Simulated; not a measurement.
# Phonon-limited resistivity of ThS (Fm-3m)

Aim: how strongly do electrons couple to phonons in ThS (Fm-3m), and what resistivity does that give?

Method: DFT PBEsol, scalar-relativistic, plane waves, PAW, in the first sound run; inputs show where later runs differ.

### 1. The starting structure

Symmetry: Fm-3m, No. 225, cubic system. Conventional cell: a = 5.682 Å, b = 5.682 Å, c = 5.682 Å, α = 90.00°, β = 90.00°, γ = 90.00°. Nearest to Th lie 6 S at 2.84 Å. Nearest to S lie 6 Th at 2.84 Å. Farther neighbours and most contacts between anions are not listed.

Structure file:

```cif
data_structure
_symmetry_space_group_name_H-M 'Fm-3m'
_symmetry_Int_Tables_number 225
_cell_length_a 5.6820
_cell_length_b 5.6820
_cell_length_c 5.6820
_cell_angle_alpha 90.000
_cell_angle_beta 90.000
_cell_angle_gamma 90.000
_cell_volume 183.44
loop_
_atom_site_label
_atom_site_type_symbol
_atom_site_symmetry_multiplicity
_atom_site_Wyckoff_symbol
_atom_site_fract_x
_atom_site_fract_y
_atom_site_fract_z
_atom_site_occupancy
Th1 Th 4 a 0.00000 0.00000 0.00000 1
S1 S 4 b 0.50000 0.00000 0.00000 1
```

### 2. Quick single point

A single point on a coarse mesh shows the starting pressure, whether the crystal is a metal and what a step costs.

input.yaml reads:

```yaml
crystal:
  lattice:
    - [0.0, 2.841, 2.841]
    - [2.841, 0.0, 2.841]
    - [2.841, 2.841, 0.0]
  atoms:
    - { symbol: Th, position: [0.0, 0.0, 0.0] }
    - { symbol: S, position: [0.5, 0.5, 0.5] }
kpoints:
  mp_grid: { grid: [6, 6, 6] }
hamiltonian:
  xc: pbesol
scf:
  occupations: { method: gaussian, width: 0.1 }
output:
  forces: true
  stress: true
  eigenvalues: true
```

Started as:

```bash
> dft run input.yaml --threads 8 --pin off --max-ram 20480MiB --backend cpu --events-out ev --progress --plain --runs-dir out
```

Numbers of over 12 decimals in the logs are rounded to 6 here.

The log of the run:

```text
[the first part of the log is left out]
E sigma→0 (E₀):  -13944.872062 eV
Entropy (-TS):   -0.018205 eV (-9.102 meV/atom)
Fermi energy:    14.868306 eV
--- Per-component energies (eV) ---
  E_band       = 22.062638
  E_kinetic    = 337.401788
  E_local      = -385.312558  (includes V_loc(G=0)·N_el)
  E_nonlocal   = 189.839905
  E_hartree    = 101.016293
  E_xc         = -484.208164
  E_vxc        = -268.106140  (∫ρ·V_xc dr)
  E_paw        = -12459.230303  (= ΣΔE_a)
  E_vpaw       = -53.793827  (= ΣTr[D̂ρ^β])
  E_aug_tail   = 0.000001  (compensation charges beyond the density's cutoff)
  E_ewald      = -1244.569201
  E_core_change = 0.199278  (= ΣΔE_core)
  E_smearing   = -0.018205  (= −TS)
  E_closure    = 0.000000  (closes the sum)
  Σ components = -13944.881164   (vs F -13944.881164, Δ=0.00e0)
--- Forces (eV/Å), atoms counted from 1 ---
  atom   1  Th     0.00000000     0.00000000    -0.00000000
  atom   2  S      0.00000000     0.00000000    -0.00000000
  max |Σ_I F_I| component: 5.78e-30 eV/Å
--- Stress (GPa, compression-positive) ---
       -1.544044      -0.000000       0.000000
       -0.000000      -1.544044      -0.000000
       -0.000000      -0.000000      -1.544044
  P = ⅓ Tr σ = -1.5440 GPa (-15.440 kbar)
--- Band table (eV; the first three rows and the last of 16) ---
  k-point 0: bands = ["-24.8242", "-2.5256", "-2.5256", "-2.5256", "0.1352", "10.8899", "10.8899", "10.8899", "14.4456", "14.4456", "14.4456", "15.6748", "15.6748"]
  k-point 1: bands = ["-24.8081", "-3.1340", "-2.5479", "-2.5479", "0.8597", "9.9443", "10.3664", "10.3664", "14.2267", "14.8344", "14.8344", "16.3123", "16.3124"]
  k-point 2: bands = ["-24.7756", "-3.9440", "-2.5917", "-2.5917", "1.9374", "8.5672", "9.6075", "9.6075", "14.7107", "15.6894", "15.6894", "16.9285", "16.9285"]
  k-point 15: bands = ["-24.7388", "-3.4359", "-3.1996", "-3.1207", "0.9957", "9.6591", "10.8798", "11.0520", "13.4327", "15.6886", "16.7211", "16.8934", "16.9049"]
```

Elapsed: 0.7 s, on 8 threads of Arm Neoverse N1, shared host; peak memory 0.33 GiB; 2.3 s of CPU time.

This step gave:

| Item | Value |
| --- | --- |
| pressure | -1.544 GPa |
| volume per atom | 22.93 Å³/atom |
| metallic on mesh | yes |
| gap on the k-mesh | 0 eV |

The start is at -1.5 GPa on this mesh and has no gap.

### 3. Single point at the fixed cell

The cubic cell is held at the measured volume, so this step is a single point, with the mesh and smearing of its input.

Edit input.yaml of step 2 so:

```diff
@@ -9,3 +9,3 @@
 kpoints:
-  mp_grid: { grid: [6, 6, 6] }
+  mp_grid: { grid: [10, 10, 10] }
 hamiltonian:
@@ -18 +18,5 @@
   eigenvalues: true
+  write_density: true
+  write_potential: true
+  elf: true
+  volumetric_format: npy
```

The log of the run:

```text
[...]
Crystal: 2 atoms, lattice volume = 45.861 Å³
Basis set: ecut = 420 eV, 893 PW (Γ), exchange–correlation on 54×54×54 points (8 copies of the dense FFT grid, shifted against one another)
Bands: 13, of which v1, the nominal top of the filled ones, is band 9 counted from 1 (8 counted from 0)
Symmetry: 48 space group operations
[...]
k-points: 47 of 1000
[...]
SCF iter   1: F=—  HF=-13944.940391 eV  |F-HF|=—  |Δ(HF+E_count)|=         —  Δρ=3.54e-3  dr2=5.87e-3  ethr=1.77e-3  ⟨swp⟩=4.7  Hψ=3124  notcnv=0
[...]
SCF iter   6: F=-13944.938683 eV  HF=-13944.938683 eV  |F-HF|=8.67e-9  |Δ(HF+E_count)|=   1.01e-6  Δρ=1.18e-5  dr2=2.58e-8  ethr=5.56e-10  ⟨swp⟩=7.3  Hψ=4411  notcnv=0
SCF 1 converged in 6 iterations: F = -13944.938683 eV  dr2 = 2.58e-8
[...]
SCF converged after 6 iterations
Free energy (F): -13944.938683 eV
[...]
Internal energy: -13944.933093 eV  (E = F + TS)
E sigma→0 (E₀):  -13944.935888 eV
Entropy (-TS):   -0.005590 eV (-2.795 meV/atom)
Fermi energy:    15.045725 eV
[...]
--- Stress (GPa, compression-positive) ---
       -1.956212      -0.000000       0.000000
       -0.000000      -1.956212       0.000000
        0.000000       0.000000      -1.956212
  P = ⅓ Tr σ = -1.9562 GPa (-19.562 kbar)
--- Band table (eV; the first three rows and the last of 47) ---
  k-point 0: bands = [... 5 lower, 10.8909, 10.8909, 10.8909, 14.4431, 14.4431, 14.4431, 15.6706, 15.6706]
  k-point 1: bands = [... 5 lower, 10.4905, 10.6730, 10.6730, 14.2928, 14.5887, 14.5887, 15.9452, 15.9452]
  k-point 2: bands = [... 5 lower, 9.6491, 10.2009, 10.2009, 14.2387, 14.9833, 14.9833, 16.4698, 16.4698]
  k-point 46: bands = [... 5 lower, 9.3930, 10.8778, 10.9918, 13.8766, 15.2651, 16.7259, 16.8316, 16.8845]
```

Elapsed: 1.3 s, on 8 threads; peak memory 0.38 GiB; 5.3 s of CPU time.

This step gave:

| Item | Value |
| --- | --- |
| pressure | -1.956 GPa |

ELF in the ac plane of the conventional cell at fractional y = 0.000, with atoms of Th and S within 0.2 Å of it. It is the smooth field of the valence electrons, not physical close to the nuclei.

Ten even steps from '_' (0.04) to '@' (0.81), each cell a mean:
```
__**@@==--%%@@==::##@@++::##%%::
##@@%%--::##@@@@@@@@@@++::++@@%%
##**==..::++##%%%%%%**--..::++##
--::......::::------::......::::
**++==::....--======::....--++++
@@@@%%==..==%%@@%%%%**::::**@@@@
**@@@@++::**@@**==##%%==--%%@@##
__**@@**--####____==%%==--%%@@::
::##@@++::##%%::__**@@==--%%@@==
@@@@@@++::++@@%%##@@%%--::##@@@@
%%%%**--..::++####**==..::++##%%
----::......::::--::......::::--
====::....--++++**++==::....--==
%%%%**::::**@@@@@@@@%%==..==%%@@
==##%%==--%%@@##**@@@@++::**@@**
__==%%==--%%@@::__**@@**--####__
```
Columns run along a (5.7 Å), rows up along c (5.7 Å), edges of the conventional cell, whose origin can differ from the input's. Atoms in or near the plane, at fractional coordinates: Th at (0.00, 0.00), Th at (0.50, 0.50), S at (0.50, 0.00), S at (0.00, 0.50).

Electrostatic potential energy in the ac plane of the conventional cell at fractional y = 0.000, with atoms of Th and S within 0.2 Å of it. With pseudopotentials it is smooth inside the atoms' cores, unlike the true potential.

Values in eV, 16 rows by 16 columns, each cell a mean:
```
-76 -65 -29   1  10   7 -16 -23 -20 -23  -2  11   7 -12 -50 -74
-55 -39 -11   6  13  12   0 -16 -19  -8   8  13  10  -1 -26 -50
-15  -7   4  11  15  15  12   7   5  10  14  15  13   8  -1 -12
  6   8  12  14  15  15  13  10  10  11  14  15  15  13  10   7
 10  12  14  15  14  11   6   1  -1   3   9  13  15  15  13  11
 -5   3  12  14  12   4 -11 -29 -34 -21  -2   9  14  14   8  -2
-24 -18   3  12   8  -7 -39 -65 -69 -54 -21   3  11  10  -8 -23
-15 -24  -5  10   6 -15 -55 -76 -76 -69 -34  -1  10   5 -19 -20
-20 -23  -2  11   7 -12 -50 -74 -76 -65 -29   1  10   7 -16 -23
-19  -8   8  13  10  -1 -26 -50 -55 -39 -11   6  13  12   0 -16
  5  10  14  15  13   8  -1 -12 -15  -7   4  11  15  15  12   7
 10  11  14  15  15  13  10   7   6   8  12  14  15  15  13  10
 -1   3   9  13  15  15  13  11  10  12  14  15  14  11   6   1
-34 -21  -2   9  14  14   8  -2  -5   3  12  14  12   4 -11 -29
-69 -54 -21   3  11  10  -8 -23 -24 -18   3  12   8  -7 -39 -65
-76 -69 -34  -1  10   5 -19 -20 -15 -24  -5  10   6 -15 -55 -76
```
Columns run along a (5.7 Å; values clipped at the 3rd and 97th percentile), rows up along c (5.7 Å), edges of the conventional cell, whose origin can differ from the input's. Atoms in or near the plane, at fractional coordinates: Th at (0.00, 0.00), Th at (0.50, 0.50), S at (0.50, 0.00), S at (0.00, 0.50).

Valence density in the ac plane of the conventional cell at fractional y = 0.000, with atoms of Th and S within 0.2 Å of it. It is the smooth field of the valence electrons, not physical close to the nuclei.

Values in e/Å³, 16 rows by 16 columns, each cell a mean:
```
0.9 1.4 1.3 0.5 0.3 0.6 1.0 0.9 0.6 1.1 0.8 0.4 0.3 0.9 1.5 1.0
1.5 1.4 0.8 0.3 0.2 0.4 0.8 1.0 1.1 0.9 0.5 0.3 0.2 0.5 1.2 1.5
0.9 0.7 0.4 0.2 0.1 0.2 0.4 0.6 0.6 0.5 0.3 0.2 0.1 0.3 0.5 0.9
0.4 0.3 0.2 0.1 0.1 0.1 0.2 0.3 0.3 0.3 0.2 0.1 0.1 0.1 0.2 0.3
0.4 0.3 0.2 0.1 0.1 0.2 0.3 0.5 0.6 0.4 0.2 0.1 0.1 0.2 0.3 0.4
0.9 0.7 0.4 0.2 0.2 0.4 0.8 1.3 1.3 1.1 0.6 0.2 0.2 0.3 0.5 0.8
1.0 1.0 0.7 0.3 0.3 0.7 1.4 1.4 1.2 1.5 1.1 0.4 0.3 0.5 0.9 1.1
0.3 1.0 0.9 0.4 0.4 0.9 1.5 0.9 0.7 1.2 1.3 0.6 0.3 0.6 1.1 0.6
0.6 1.1 0.8 0.4 0.3 0.9 1.5 1.0 0.9 1.4 1.3 0.5 0.3 0.6 1.0 0.9
1.1 0.9 0.5 0.3 0.2 0.5 1.2 1.5 1.5 1.4 0.8 0.3 0.2 0.4 0.8 1.0
0.6 0.5 0.3 0.2 0.1 0.3 0.5 0.9 0.9 0.7 0.4 0.2 0.1 0.2 0.4 0.6
0.3 0.3 0.2 0.1 0.1 0.1 0.2 0.3 0.4 0.3 0.2 0.1 0.1 0.1 0.2 0.3
0.6 0.4 0.2 0.1 0.1 0.2 0.3 0.4 0.4 0.3 0.2 0.1 0.1 0.2 0.3 0.5
1.3 1.1 0.6 0.2 0.2 0.3 0.5 0.8 0.9 0.7 0.4 0.2 0.2 0.4 0.8 1.3
1.2 1.5 1.1 0.4 0.3 0.5 0.9 1.1 1.0 1.0 0.7 0.3 0.3 0.7 1.4 1.4
0.7 1.2 1.3 0.6 0.3 0.6 1.1 0.6 0.3 1.0 0.9 0.4 0.4 0.9 1.5 0.9
```
Columns run along a (5.7 Å), rows up along c (5.7 Å), edges of the conventional cell, whose origin can differ from the input's. Atoms in or near the plane, at fractional coordinates: Th at (0.00, 0.00), Th at (0.50, 0.50), S at (0.50, 0.00), S at (0.00, 0.50).

### 4. Single point at the fixed cell

The cubic cell is held at the measured volume, so this step is a single point, with the mesh and smearing of its input.

Edit input.yaml of step 3 so:

```diff
@@ -13,3 +13,3 @@
 scf:
-  occupations: { method: gaussian, width: 0.1 }
+  occupations: { method: methfessel_paxton, width: 0.2 }
 output:
```

The log of the run:

```text
[the first part of the log is left out]
E sigma→0 (E₀):  -13944.935452 eV
Entropy (-TS):   0.001224 eV (0.612 meV/atom)
Fermi energy:    15.039265 eV
[...]
--- Stress (GPa, compression-positive) ---
       -1.962459       0.000000      -0.000000
       -0.000000      -1.962459       0.000000
        0.000000       0.000000      -1.962459
  P = ⅓ Tr σ = -1.9625 GPa (-19.625 kbar)
--- Band table (eV; the first three rows and the last of 47) ---
[...]
```

Run time: 1.3 s. Hardware: 8 threads; peak memory 0.38 GiB.

This step gave:

```yaml
pressure: -1.962 GPa
```

Electrostatic potential energy in the ac plane of the conventional cell at fractional y = 0.000, with atoms of Th and S within 0.2 Å of it. With pseudopotentials it is smooth inside the atoms' cores, unlike the true potential.

Ten even steps from '_' (-76 eV) to '@' (15 eV), each cell a mean:
```
__..++%%@@@@**++**++%%@@@@##::__
::==##@@@@@@%%****##@@@@@@%%++::
**##%%@@@@@@@@@@%%@@@@@@@@@@%%##
@@@@@@@@@@@@@@@@@@@@@@@@@@@@@@@@
@@@@@@@@@@@@@@%%%%%%@@@@@@@@@@@@
##%%@@@@@@%%##++==**%%@@@@@@@@%%
++**%%@@@@##==..__::**%%@@@@##++
**++##@@@@**::______==%%@@%%****
**++%%@@@@##::____..++%%@@@@**++
**##@@@@@@%%++::::==##@@@@@@%%**
%%@@@@@@@@@@%%##**##%%@@@@@@@@@@
@@@@@@@@@@@@@@@@@@@@@@@@@@@@@@@@
%%%%@@@@@@@@@@@@@@@@@@@@@@@@@@%%
==**%%@@@@@@@@%%##%%@@@@@@%%##++
__::**%%@@@@##++++**%%@@@@##==..
____==%%@@%%******++##@@@@**::__
```
Columns run along a (5.7 Å; values clipped at the 3rd and 97th percentile), rows up along c (5.7 Å), edges of the conventional cell, whose origin can differ from the input's. Atoms in or near the plane, at fractional coordinates: Th at (0.00, 0.00), Th at (0.50, 0.50), S at (0.50, 0.00), S at (0.00, 0.50).

Valence density in the ac plane of the conventional cell at fractional y = 0.000, with atoms of Th and S within 0.2 Å of it. It is the smooth field of the valence electrons, not physical close to the nuclei.

Ten even steps from '_' (0.1 e/Å³) to '@' (1.5 e/Å³), each cell a mean:
```
++@@%%::..--**++--**++::..++@@**
@@@@++..__::==****++--..__--##@@
**==..______::----::..____..--++
....__________......__________..
::..________..::--::________..::
++==::____..++%%%%##--____..--++
****==....==@@@@%%@@##::..::++**
..**++::..**@@++==%%%%--..--**--
--**++::..++@@**++@@%%::..--**++
**++--..__--##@@@@@@++..__::==**
--::..____..--++**==..______::--
....__________......__________..
--::________..::::..________..::
%%##--____..--++++==::____..++%%
%%@@##::..::++******==....==@@@@
==%%%%--..--**--..**++::..**@@++
```
Columns run along a (5.7 Å), rows up along c (5.7 Å), edges of the conventional cell, whose origin can differ from the input's. Atoms in or near the plane, at fractional coordinates: Th at (0.00, 0.00), Th at (0.50, 0.50), S at (0.50, 0.00), S at (0.00, 0.50).

ELF in the ac plane of the conventional cell at fractional y = 0.000, with atoms of Th and S within 0.2 Å of it. It is the smooth field of the valence electrons, not physical close to the nuclei.

Ten even steps from '0' (0.04) to '9' (0.81), each cell a mean:
```
0694389427952782
7983279999952598
7641257888631257
3211122333211122
6542113444211355
9984148988622699
6995269647843897
0696377004843892
2795278206943894
9995259879832799
8863125776412578
3321112232111223
4421135565421134
8862269999841489
4784389769952696
0484389206963770
```
Columns run along a (5.7 Å), rows up along c (5.7 Å), edges of the conventional cell, whose origin can differ from the input's. Atoms in or near the plane, at fractional coordinates: Th at (0.00, 0.00), Th at (0.50, 0.50), S at (0.50, 0.00), S at (0.00, 0.50).

Against step 3 (now occupations Methfessel-Paxton and smearing width 0.2 eV), the free energy moves by +1.8 meV an atom.

(Part 1 of 4 ends here.)

[Logs are printed without paths, hosts, clocks, repeated set-up lines and the standing remarks that a program may print on its own settings, such as how far it seeks lower states.]

[Hosts, paths, dates, database ids (printed as entryN), source tags and the programs' standing remarks are cut or masked in the printed files.]
